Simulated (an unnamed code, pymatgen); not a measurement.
# Powder indexing, worked

The list is the powder pattern of one crystalline phase, taken with X-rays of λ = 0.4138 Å. It contains Sb, Co and Ca.

Simulated with pymatgen: kinematic powder X-ray diffraction, neutral independent atoms without anomalous dispersion, Lorentz-polarisation factor of an unpolarised beam without monochromator; no thermal factor. Listed are lines of intensity 1 or more between 0° and 20°.

| 2θ (°) | I |
| --- | --- |
| 4.325 | 27.6 |
| 5.914 | 53.7 |
| 7.786 | 26.4 |
| 8.512 | 100.0 |
| 8.656 | 1.7 |
| 8.910 | 26.7 |
| 11.020 | 70.2 |
| 11.652 | 72.2 |
| 11.843 | 9.2 |
| 12.151 | 13.5 |
| 12.515 | 16.7 |
| 13.941 | 51.8 |
| 14.029 | 2.2 |
| 15.170 | 22.6 |
| 15.609 | 25.4 |
| 16.155 | 10.5 |
| 16.204 | 3.6 |
| 16.432 | 11.0 |
| 16.705 | 3.7 |
| 17.361 | 7.5 |
| 17.465 | 6.0 |
| 17.805 | 12.4 |
| 17.874 | 1.2 |
| 18.001 | 6.2 |
| 19.052 | 2.9 |
| 19.522 | 30.7 |
| 19.598 | 11.7 |
| 19.828 | 3.0 |

Find the lattice, the cell and the symmetry.

The lines index on tetragonal axes, where 1/d² = (h² + k²)/a² + l²/c². Least squares over the listed lines gives 1/a² = 0.053844 and 1/c² = 0.008314 Å⁻².

| 2θ (°) | 1/d² obs | hkl | 1/d² calc |
| --- | --- | --- | --- |
| 4.325 | 0.03326 | 002 | 0.03326 |
| 5.914 | 0.06217 | 101 | 0.06216 |
| 7.786 | 0.10768 | 110 | 0.10769 |
| 8.512 | 0.12866 | 103 | 0.12867 |
| 8.656 | 0.13304 | 004 | 0.13303 |
| 8.910 | 0.14095 | 112 | 0.14095 |
| 11.020 | 0.21538 | 200 | 0.21538 |
| 11.652 | 0.24070 | 114 | 0.24071 |
| 11.843 | 0.24863 | 202 | 0.24863 |
| 12.151 | 0.26168 | 105 | 0.26170 |
| 12.515 | 0.27753 | 211 | 0.27754 |
| 13.941 | 0.34405 | 213 | 0.34405 |
| 14.029 | 0.34838 | 204 | 0.34840 |
| 15.170 | 0.40701 | 116 | 0.40700 |

(The table shows the first 14 lines; the rest index alike.) Cell: a = 4.310 Å, c = 10.967 Å; volume 203.7 Å³.

All indices obey h+k+l=2n, so the lattice is body-centred (I). The space group sets no further condition on zones or rows. Absences alone leave I4, I-4, I4/m, I422, I4mm, I-4m2, I-42m and I4/mmm; intensities must choose among them.

The lines alone don't give the cell's content. In the model, 2 formula units of CaCo2Sb2 fill the cell, 20.4 Å³ a site, density 6.55 g/cm³.

The pattern was computed from this structure, CaCo2Sb2, I4/mmm (no. 139):

```csv
site,atom,x,y,z
4e,Sb,1/2,1/2,0.1359
4d,Co,1/2,0,1/4
2a,Ca,0,0,0
```

A made-up structure: cell and coordinates come from a PBE relaxation of a made-up starting structure.

Measured cost of the runs behind these results (CaCo2Sb2), all on 4 threads of Arm Neoverse V2, shared host:

| program | run | level | atoms | k-mesh | cutoff | wall time |
| --- | --- | --- | --- | --- | --- | --- |
| pymatgen | X-ray powder pattern | – | – | – | – | 1.2 s |
| unnamed code | cell relaxation | PBE, spin-polarised | 5 | 9×9×9 | 420 eV | 57 s |

[Logs are printed without paths, hosts, clocks, repeated set-up lines and the standing remarks that a program may print on its own settings, such as how far it seeks lower states.]

[A formula made up here can match a known compound.]
